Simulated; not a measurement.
# Effective band structure of Ce3NO2 (O on 67 % of the N sites, one arrangement), part 2 of 4

Wanted: the spectral function A(k,E) of Ce3NO2 (O on 67 % of the N sites, one arrangement) along the parent's path. Spin–orbit coupling is left out of the bands unless a step names it.

DFT, PBEsol+U, plane-wave PAW, default files, scalar-relativistic.

So far: The structure; Relaxation.

The structure was built from a prototype and need not be the compound's stable phase.

In doubt: a part-filled 4f shell, where there is one, can sit in one of many states, so energies may not be the lowest and differences between runs may mislead; derivatives with an open 4f shell can jump between states, which bears on forces and vibrations.

### 3. Effective bands

The supercell folds the bands of 6 small cells together. Projecting each state on the small cell's wave vectors undoes that and gives the initial-state part of what angle-resolved photoemission maps, without matrix elements.

The input, input.yaml:

```yaml
crystal:
  lattice:
    - [2.4915259014, -2.4915259014, -4.9830518028]
    - [2.4915259014, 4.9830518028, 2.4915259014]
    - [2.4915259014, -2.4915259014, 4.9830518028]
  atoms:
    - { symbol: Ce, position: [0.6653390432, 0.3310139506, -0.0037375946], spin: 1.0 }
    - { symbol: Ce, position: [0.5013276235, 0.0023193827, 0.5037375946], spin: 1.0 }
    - { symbol: Ce, position: [0.8363417909, 0.6666666667, 0.5017580821], spin: 1.0 }
    - { symbol: Ce, position: [0.0009917593, 0.0023193827, -0.0037375946], spin: 1.0 }
    - { symbol: Ce, position: [0.3303248757, 0.6666666667, -0.0017580821], spin: 1.0 }
    - { symbol: Ce, position: [0.1656749074, 0.3310139506, 0.5037375946], spin: 1.0 }
    - { symbol: O, position: [0.7533796898, 0.0067593796, 0.25] }
    - { symbol: O, position: [0.5833333333, 0.6666666667, 0.75] }
    - { symbol: "N", position: [0.9174036664, 0.3348073328, 0.75] }
    - { symbol: O, position: [0.0833333333, 0.6666666667, 0.25] }
    - { symbol: O, position: [0.4132869769, 0.3265739537, 0.25] }
    - { symbol: "N", position: [0.2492630003, -0.0014739995, 0.75] }
magnetization:
  spin_polarized: true
kpoints:
  mp_grid: { grid: [6, 6, 6] }
scf:
  occupations: { method: fermi_dirac, width: 0.05 }
  n_extra_bands: 14
hamiltonian:
  xc: pbesol
  pseudopotentials: { kind: paw }
  hubbard: [{ species: Ce, l: f, u_eff: 5 }]
output:
  forces: true
  stress: true
  efg: { contact_densities: true }
  dos:
    projected: true
    de: 0.05
    e_range: [-30, 12]
    method: { smearing: { sigma: 0.1, scheme: gaussian } }
  eigenstates:
    kpoints:
      - [0.0, 0.0, 0.0]
      - [-0.05, 0.1, -0.05]
      - [-0.1, 0.2, -0.1]
      - [-0.15, 0.3, -0.15]
      - [-0.2, 0.4, -0.2]
      - [-0.25, 0.5, -0.25]
      # [... 33 more points ...]
      - [-0.375, 0.125, -0.375]
      - [-0.4375, 0.0625, -0.4375]
    e_range: [-9.0, 4.0]
    unfold: { supercell_matrix: [[-2, 0, 1], [1, 0, 1], [0, 2, -1]] }
  write_density: true
  write_potential: true
  elf: true
  volumetric_format: npy
```

Run with:

```
dft run input.yaml --threads 8 --pin off --max-ram 12288MiB --backend cpu --events-out ev --progress --plain --runs-dir out
```

Numbers of over 12 decimals in the logs are rounded to 6 here.

The log of the run:

```text
[...]
Ce: output.efg is read without spin–orbit coupling, which moves field gradients at and beside such atoms by some per cent and up to a factor of two; PAW files take it under magnetization.noncollinear and magnetization.spin_orbit
[...]
Crystal: 12 atoms, lattice volume = 185.600 Å³
Basis set: ecut = 420 eV, 3647 PW (Γ), exchange–correlation on 90×90×90 points (8 copies of the dense FFT grid, shifted against one another)
Bands: 109, of which v1, the nominal top of the filled ones, is band 53 counted from 1 (52 counted from 0)
Symmetry: 4 space group operations
[...]
k-points: 68 of 216
[...]
SCF iter   1: F=—  HF=-41932.153366 eV  |F-HF|=—  |Δ(HF+E_count)|=         —  Δρ=1.19e-1 (↑6.36e-2 ↓1.19e-1)  dr2=3.82e1  dr2_m=2.65e0  M=5.527 μB ∫|m|=5.684 μB  β_m=0.30  ethr=3.10e-3  ⟨swp⟩=5.4  Hψ=56504  notcnv=0  defer=1140
[...]
SCF iter   9: F=—  HF=-41921.425510 eV  |F-HF|=—  |Δ(HF+E_count)|=   1.43e-4  Δρ=1.58e-4 (↑1.46e-4 ↓1.58e-4)  dr2=1.14e-4  dr2_m=1.11e-5  M=6.024 μB ∫|m|=6.308 μB  β_m=0.90  ethr=5.04e-7  ⟨swp⟩=2.0  Hψ=23171  notcnv=0
Bands: 67, of which v1, the nominal top of the filled ones, is band 53 counted from 1 (52 counted from 0)
[...]
SCF iter   1: F=—  HF=-41911.327230 eV  |F-HF|=—  |Δ(HF+E_count)|=         —  Δρ=3.14e-2 (↑3.14e-2 ↓1.74e-2)  dr2=1.21e0  dr2_m=8.22e-1  M=0.292 μB ∫|m|=7.494 μB  ethr=9.43e-7  ⟨swp⟩=10.0  Hψ=72618  notcnv=0  defer=96
[...]
SCF iter  49: F=-41921.978370 eV  HF=-41921.978370 eV  |F-HF|=2.96e-9  |Δ(HF+E_count)|=   2.25e-8  Δρ=1.34e-6 (↑1.34e-6 ↓1.17e-6)  dr2=8.71e-9  dr2_m=5.28e-10  M=5.875 μB ∫|m|=6.279 μB  ethr=9.43e-11  ⟨swp⟩=31.7  Hψ=119372  notcnv=0
SCF 1 converged in 49 iterations: F = -41921.978370 eV  dr2 = 8.71e-9
[...]
NSCF: frozen V_eff on 41 k-points
SCF converged after 58 iterations (9 of them in the search for the orbital order of the open f shells)
Magnetization: 5.8752 μB (55.9376 up, 50.0624 down)
Absolute magnetization: 6.1699 μB (∫|ρ↑−ρ↓|, with the PAW one-centre terms)
[...]
Per-site moments (μB) at R_I (Å): [(0.906472, 1.017958), (0.906472, 1.017958), (0.907965, 1.020590), (0.906472, 1.017958), (0.907965, 1.020590), (0.906472, 1.017958), (-0.014509, 1.017958), (-0.013789, 1.027370), (-0.024074, 1.020466), (-0.014653, 1.025208), (-0.014509, 1.017958), (-0.024074, 1.020466)]
Free energy (F): -41921.978370 eV
[...]
Internal energy: -41921.945865 eV  (E = F + TS)
E sigma→0 (E₀):  -41921.962117 eV
Entropy (-TS):   -0.032505 eV (-2.709 meV/atom)
Fermi energy:    16.580716 eV
[...]
--- Forces (eV/Å), atoms counted from 1 ---
  atom   1  Ce     0.00728875     0.00013957     0.00314577
  atom   2  Ce    -0.00728875    -0.00013957    -0.00314577
  atom   3  Ce     0.00996089    -0.00996089    -0.00173699
  atom   4  Ce    -0.00013957    -0.00728875     0.00314577
  atom   5  Ce    -0.00996089     0.00996089     0.00173699
  atom   6  Ce     0.00013957     0.00728875    -0.00314577
  atom   7  O      0.00755043     0.00755043    -0.00000000
  atom   8  O      0.00000000     0.00000000    -0.00000000
  atom   9  N      0.00209024     0.00209024     0.00000000
  atom  10  O      0.00000000     0.00000000     0.00000000
  atom  11  O     -0.00755043    -0.00755043     0.00000000
  atom  12  N     -0.00209024    -0.00209024    -0.00000000
  max |Σ_I F_I| component: 1.73e-18 eV/Å
--- Stress (GPa, compression-positive) ---
       10.500266      -0.005527       0.012868
       -0.005527      10.500266      -0.012868
        0.012875      -0.012875      10.584155
  P = ⅓ Tr σ = 10.5282 GPa (105.282 kbar)
--- PAW observables at the nuclei: V_zz in 10²¹ V/m², potentials from the cell's mean, atoms counted from 1 ---
  atom   1  Ce V_zz =    +6.494021   η = 0.2244   by run symmetry: allowed
            electrostatic potential = -10142.073236 V   contact ρ = 2440057.772557 e/Å³   contact ρ_s (e/Å³): all electrons +0.396781, valence +12.525175
  atom   2  Ce V_zz =    +6.494021   η = 0.2244   by run symmetry: allowed
[...]
atom   3  Ce V_zz =    +6.699158   η = 0.2146   by run symmetry: allowed
[...]
atom   4  Ce V_zz =    +6.494021   η = 0.2244   by run symmetry: allowed
[...]
atom   5  Ce V_zz =    +6.699158   η = 0.2146   by run symmetry: allowed
[...]
atom   6  Ce V_zz =    +6.494021   η = 0.2244   by run symmetry: allowed
[...]
atom   7  O  V_zz =    -0.146390   η = 0.9110   by run symmetry: allowed
[...]
atom   8  O  V_zz =    +0.245373   η = 0.4804   by run symmetry: allowed
[...]
atom   9  N  V_zz =    +0.073119   η = 0.9578   by run symmetry: allowed
[...]
atom  10  O  V_zz =    +0.215519   η = 0.2839   by run symmetry: allowed
[...]
atom  11  O  V_zz =    -0.146390   η = 0.9110   by run symmetry: allowed
[...]
atom  12  N  V_zz =    +0.073119   η = 0.9578   by run symmetry: allowed
[...]
--- Band table (eV; the first three rows and the last of 136) ---
  k-point 0 ↑: bands = [... 49 lower, 14.5964, 14.7618, 14.7653, 14.7890, 14.8116, 17.1944, 17.2231, 17.4749, ... 10 higher]
  k-point 1 ↑: bands = [... 49 lower, 14.5425, 14.7565, 14.7697, 14.7944, 14.8028, 17.2168, 17.3347, 17.4480, ... 10 higher]
  k-point 2 ↑: bands = [... 49 lower, 14.3940, 14.7533, 14.7708, 14.7915, 14.8026, 17.1438, 17.2781, 17.6431, ... 10 higher]
  k-point 67 ↓: bands = [... 49 lower, 16.0385, 16.9074, 17.2940, 17.3165, 17.4316, 18.7173, 19.0168, 19.1133, ... 10 higher]
Occupation matrices written to <dir>
```

Run time: 12 min. Hardware: 8 threads of Arm Neoverse N1, shared host; peak memory 3.1 GiB; 1.5 h of CPU time.

Numbers from this step:

| Quantity | Value |
| --- | --- |
| free energy | -41921.9784 eV |
| energy at zero smearing | -41921.9621 eV |
| smearing term TS | 0.03251 eV |
| Fermi energy | 16.58 eV |
| magnetization | 5.875 μB |
| absolute magnetization | 6.170 μB |
| symmetry operations | 4 |
| pressure | 10.53 GPa |
| zero of energy | Fermi level |
| share of occupied states in no projected shell | 0.0019 of the occupied states in the window |
| DOS at the Fermi level | 4.013 states/eV/cell |

A(k,E), total, spin up over k along the path and E. Zero: Fermi level.

Values in eV⁻¹, 12 rows by 16 columns, each cell a mean:
```
1.58 0.93 0.08 0.04 0.07 0.20 1.05 1.00 1.49 1.43 1.79 0.62 0.33 1.12 0.45 0.06
2.02 0.39 0.06 0.04 0.05 0.23 0.35 0.72 1.58 2.17 0.65 0.09 0.06 0.62 0.90 0.05
0.23 0.68 0.21 0.08 0.10 0.58 0.10 0.10 0.17 0.21 0.11 0.05 0.05 0.11 0.41 0.09
0.13 0.21 0.77 0.44 0.58 0.51 0.19 0.11 0.11 0.12 0.10 0.11 0.14 0.22 0.42 0.54
0.46 0.47 0.70 1.57 1.75 1.02 0.93 0.80 0.49 0.45 0.58 0.86 0.89 0.88 1.02 1.75
1.90 1.65 1.80 2.02 1.48 0.97 0.73 0.82 1.53 1.88 1.00 0.40 0.33 0.82 1.22 1.64
0.60 0.49 0.48 0.39 0.40 0.42 0.32 0.36 0.59 0.60 0.46 0.13 0.11 0.30 0.35 0.38
0.84 0.72 0.79 0.56 0.69 1.00 0.58 0.60 0.98 0.88 1.02 0.37 0.39 0.84 0.62 0.61
0.34 0.75 0.47 0.20 0.25 0.53 1.24 1.29 0.53 0.33 1.00 1.59 1.47 0.99 0.68 0.23
0.07 0.12 0.08 0.05 0.05 0.08 0.26 0.29 0.08 0.07 0.14 0.76 0.88 0.21 0.10 0.05
0.03 0.03 0.03 0.02 0.02 0.03 0.05 0.05 0.03 0.03 0.04 0.09 0.10 0.04 0.03 0.02
0.02 0.02 0.02 0.01 0.01 0.02 0.02 0.02 0.02 0.02 0.02 0.03 0.03 0.02 0.02 0.01
```
Columns: k along the path (Å⁻¹) from 0 to 5.66 (not evenly spaced); rows upwards: E (eV) from -8.7 to 1.99.

A(k,E), total, spin dn over k along the path and E. Zero: Fermi level.

Values in eV⁻¹, 12 rows by 16 columns, each cell a mean:
```
2.02 0.59 0.08 0.03 0.06 0.15 0.93 0.67 1.61 1.98 1.32 0.60 0.22 1.27 0.52 0.04
1.43 0.24 0.05 0.03 0.05 0.25 0.35 0.82 1.20 1.51 0.78 0.11 0.06 0.36 0.70 0.04
0.19 0.59 0.08 0.06 0.09 0.62 0.07 0.12 0.16 0.16 0.11 0.04 0.04 0.07 0.37 0.08
0.09 0.35 0.49 0.14 0.44 0.21 0.05 0.06 0.08 0.09 0.06 0.04 0.03 0.05 0.17 0.35
0.19 0.20 0.73 1.37 1.08 0.35 0.20 0.14 0.16 0.18 0.09 0.08 0.09 0.12 0.35 1.22
1.24 1.01 1.22 1.55 1.33 0.89 0.62 0.58 0.94 1.23 0.58 0.26 0.23 0.78 1.13 1.37
0.57 0.45 0.44 0.38 0.37 0.39 0.31 0.33 0.55 0.55 0.39 0.10 0.09 0.26 0.33 0.38
0.79 0.69 0.78 0.52 0.66 1.01 0.56 0.57 0.95 0.84 1.04 0.37 0.39 0.85 0.59 0.57
0.33 0.74 0.45 0.18 0.23 0.49 1.24 1.29 0.51 0.32 0.97 1.63 1.51 0.97 0.66 0.22
0.06 0.11 0.07 0.04 0.05 0.08 0.24 0.28 0.08 0.06 0.13 0.70 0.83 0.19 0.09 0.05
0.02 0.03 0.02 0.02 0.02 0.03 0.04 0.05 0.03 0.02 0.04 0.08 0.09 0.04 0.03 0.02
0.01 0.02 0.01 0.01 0.01 0.01 0.02 0.02 0.02 0.01 0.02 0.03 0.03 0.02 0.01 0.01
```
Columns: k along the path (Å⁻¹) from 0 to 5.66 (not evenly spaced); rows upwards: E (eV) from -8.7 to 1.99.

Peaks of A(k,E) at the labelled points: for each region the eleven nearest the zero at most, each over 6 % of that point's highest, and the highest may be left out; weight and spread sum the levels within three half widths or 0.3 eV, so near peaks share levels. Peaks of the spectral function:

```
point  weight on  E (eV)  A (1/eV)  weight near the peak  rms spread of levels (eV)
    Γ      total   -5.24      0.92                 0.587                      0.144
    Γ      total   -4.46     2.527                 2.022                      0.141
    Γ      total   -2.94     4.774                 4.235                      0.168
    Γ      total    1.02     7.683                  7.01                      0.231
    Γ      total    1.62     3.477                 4.937                      0.288
    X      total   -4.58     1.351                 1.329                      0.246
    X      total   -4.26     1.244                 1.241                      0.202
    X      total   -2.46     6.498                 6.309                      0.188
    X      total   -1.76     2.339                 2.185                      0.254
    U      total    -5.1     2.639                 2.797                      0.286
    U      total   -4.56     2.219                 2.529                      0.261
    U      total   -3.34     1.573                 1.448                      0.216
    U      total      -3     1.812                 2.804                      0.345
    U      total    -2.6     2.557                 2.102                      0.215
    U      total   -1.76     1.826                 1.031                      0.099
    U      total    -0.4     2.531                 1.903                      0.104
    K      total   -4.98     3.191                   2.8                      0.267
    K      total   -4.54     1.992                 3.071                      0.305
    K      total   -3.14     1.995                  1.37                      0.164
    K      total    -2.5     2.362                 1.612                      0.148
    K      total   -1.76     1.855                 1.005                       0.03
    K      total   -0.38     2.527                 1.937                      0.103
    L      total   -6.36     3.468                 4.212                      0.242
    L      total    -5.9      4.44                  5.32                      0.346
    L      total   -1.98     1.708                 1.165                      0.149
    W      total    -5.5     1.971                 2.013                      0.231
    W      total   -4.28     1.221                 0.965                      0.187
    W      total    -2.7     4.135                 2.949                       0.13
    W      total   -1.74     1.821                 1.013                       0.05
    W      total    0.94     4.579                 3.891                      0.135
```

The DOS has structure finer than the step of the table below, so its rows give means over 1 eV, whole bins alone (the curve runs from -22.9 to 1.73 eV). Peaks (eV: height): total -17.0: 21.9, -5.3: 23.8, -4.6: 14.8, -3.0: 17.5; O 2p -5.9: 9.42, -5.3: 16.7, -4.6: 11.1; Ce 5d -5.3: 4.40, -3.0: 4.09, 0.9: 4.59, 1.5: 4.00; N 2p -3.0: 9.68; Ce 4f -1.9: 10.7.

The DOS by E, zero at the Fermi level; means over each step; 7 of 10 lines; values in states/eV/cell:

```
E (eV)    total     O 2p    Ce 5d     N 2p    Ce 4f     N 2s    Ce 6p
   -22        0        0        0        0        0        0        0
   -21     4.38   0.0119    0.430   0.0120   0.0151   0.0220        0
   -20     3.62   0.0100    0.399  0.00999  0.00919   0.0194        0
   -19     2.92   0.0660    0.157   0.0186  0.00277    0.273        0
   -18     7.40    0.213    0.335    0.118  0.00677    0.177        0
   -17     17.9    0.279    0.326    0.166   0.0163   0.0257        0
   -16     7.77   0.0436    0.131   0.0307   0.0167   0.0109        0
   -15  0.00820   2.3e-5   8.3e-5   1.0e-5   2.9e-5        0        0
   -14        0        0        0        0        0        0        0
   -13    0.694  0.00742    0.119   1.4e-4  0.00598    0.405    0.135
   -12     3.31   0.0255    0.437   7.9e-4   0.0288     1.93    0.684
   -11        0        0        0        0        0        0        0
   -10        0        0        0        0        0        0        0
    -9        0        0        0        0        0        0        0
    -8        0        0        0        0        0        0        0
    -7  0.00541  0.00287  0.00157   2.2e-4        0        0   1.4e-5
    -6     7.02     4.68     1.52    0.175   0.0626  0.00987    0.102
    -5     14.6     10.5     2.40    0.501    0.216   0.0693    0.511
    -4     2.54     1.87    0.278    0.143   0.0616  0.00480    0.145
    -3     11.8     1.19     2.68     6.26    0.678  0.00445    0.631
    -2     6.54    0.164    0.726    0.379     5.19   2.9e-4   0.0401
    -1     1.93   0.0948     1.43   0.0837    0.294   1.1e-4  0.00404
     0     3.41    0.189     2.62    0.131    0.404   1.2e-4   0.0169
     1     5.28    0.318     3.71    0.216    0.871   9.4e-4   0.0362
```

Sums over each group's atoms; a table of it gives point samples, which can step over narrow peaks. DOS of the group against E, zero at the Fermi level; 7 of 18 lines; values in states/eV:

```
E (eV)  Ce1: Ce 5d  O7: O 2p  N9: N 2p  Ce1: Ce 4f  Ce3: Ce 5d  O10: O 2p  O8: O 2p
   -22           0         0         0           0           0          0         0
   -20       0.208   0.00475   0.00610     0.00316       0.102    0.00208   0.00128
   -18       0.227    0.0990     0.115     0.00371       0.106     0.0505    0.0543
   -16       0.115    0.0186    0.0306      0.0172      0.0543    0.00749    0.0163
   -14           0         0         0           0           0          0         0
   -12      0.0107    4.8e-4    3.5e-5      9.2e-4     0.00498     3.0e-4    7.4e-5
   -10           0         0         0           0           0          0         0
    -8           0         0         0           0           0          0         0
    -6        1.27      2.10     0.143      0.0423       0.701      0.953      2.76
    -4     0.00873    2.9e-4   0.00122     0.00107      2.0e-4     0.0569    0.0514
    -2       0.457    0.0634     0.209        5.20       0.235     0.0320    0.0159
     0        1.99     0.115     0.148       0.324        1.02     0.0585    0.0428
```

Simulated valence spectra by photon energy, shown to 13 eV, since a deeper line would dwarf them at some energies; the 100 % can be that line's tail at the edge; this run's widths, added to any smearing of the DOS itself: Gaussian 0.45 eV, Lorentzian 0.2 eV. The intensity by binding energy, zero at the Fermi level; values in % of the maximum within 13 eV:

```
binding energy (eV)  21.2 eV  60 eV  1486.7 eV  5414.7 eV
               -1.0    0.743  0.647       1.14       2.25
               -0.5     1.92   1.23       2.81       5.56
                0.0     12.4   5.42       17.0       35.1
                0.5     16.5   7.64       23.1       46.6
                1.0     14.9   9.30       23.6       42.9
                1.5     11.1   27.6       44.8       43.2
                2.0     15.3   68.0       98.2       70.9
                2.5     40.1   52.0       56.4       64.1
                3.0     80.9   59.6       47.1       93.2
                3.5     33.4   24.4       19.4       40.6
                4.0     16.1   16.7       7.83       14.8
                4.5     53.1   58.2       21.9       41.3
                5.0     80.8   83.3       35.9       74.1
                5.5     88.3   86.5       41.8       91.5
                6.0     48.5   46.1       24.6       58.2
                6.5     10.1   9.41       5.60       14.1
                7.0     2.48   2.45       1.64       4.62
                7.5     1.30   1.33       1.08       3.46
                8.0    0.845  0.893      0.880       3.18
                8.5    0.602  0.663      0.804       3.20
                9.0    0.454  0.528      0.791       3.39
                9.5    0.357  0.448      0.826       3.72
               10.0    0.289  0.406      0.911       4.23
               10.5    0.239  0.403       1.07       4.99
               11.0    0.202  0.470       1.41       6.28
               11.5        -  0.836       2.55       9.71
               12.0        -   5.74       15.7       43.7
               12.5        -   12.5       34.1       90.3
```

Maxima picked by a test of local sharpness, so broad peaks and shoulders can be missing; peaks within 0.45 eV of a curve's cut are left out. Valence peaks, by row:

```
photon energy (eV)  binding energy (eV)  height (% of the maximum within 13 eV)  main shell  its share (%)
              21.2                  5.3                                     100        O 2p          70.58
              21.2                    3                                   81.59        N 2p          58.83
              21.2                  0.3                                   17.41       Ce 5d          88.22
                60                 20.5                                   20.39        O 2s          74.09
                60                16.95                                   30.67       Ce 5p          82.64
                60                 12.4                                   14.02        N 2s          84.35
                60                 5.25                                     100        O 2p          90.48
                60                 2.95                                   60.61        N 2p          60.85
                60                 1.95                                   68.65       Ce 4f          92.07
              1487                 20.5                                   121.9        O 2s          45.94
              1487                16.95                                   405.7       Ce 5p          97.49
              1487                 12.4                                      38        N 2s          68.48
              1487                  5.3                                   46.15       Ce 5d          63.39
              1487                 1.95                                     100       Ce 4f          90.88
              1487                  0.3                                   23.93       Ce 5d          76.49
              5415                20.55                                   540.5       Ce 5p           68.7
              5415                16.95                                    2653       Ce 5p          99.07
              5415                 12.4                                     100        N 2s          58.98
              5415                  5.3                                   98.36       Ce 5d          73.76
              5415                    3                                   93.88       Ce 5d           76.7
              5415                 1.95                                   71.58       Ce 4f          68.06
              5415                  0.3                                    49.3       Ce 5d          92.09
```

(Part 2 of 4 ends here.)

[Logs are printed without paths, hosts, clocks, repeated set-up lines and the standing remarks that a program may print on its own settings, such as how far it seeks lower states.]

[Hosts, paths, dates, database ids (printed as entryN), source tags and the programs' standing remarks are cut or masked in the printed files.]

[Maps of the electrostatic potential energy from the program leave out the sawtooth potential of an applied field or a dipole correction, so their vacuum need not be flat; work functions include it.]
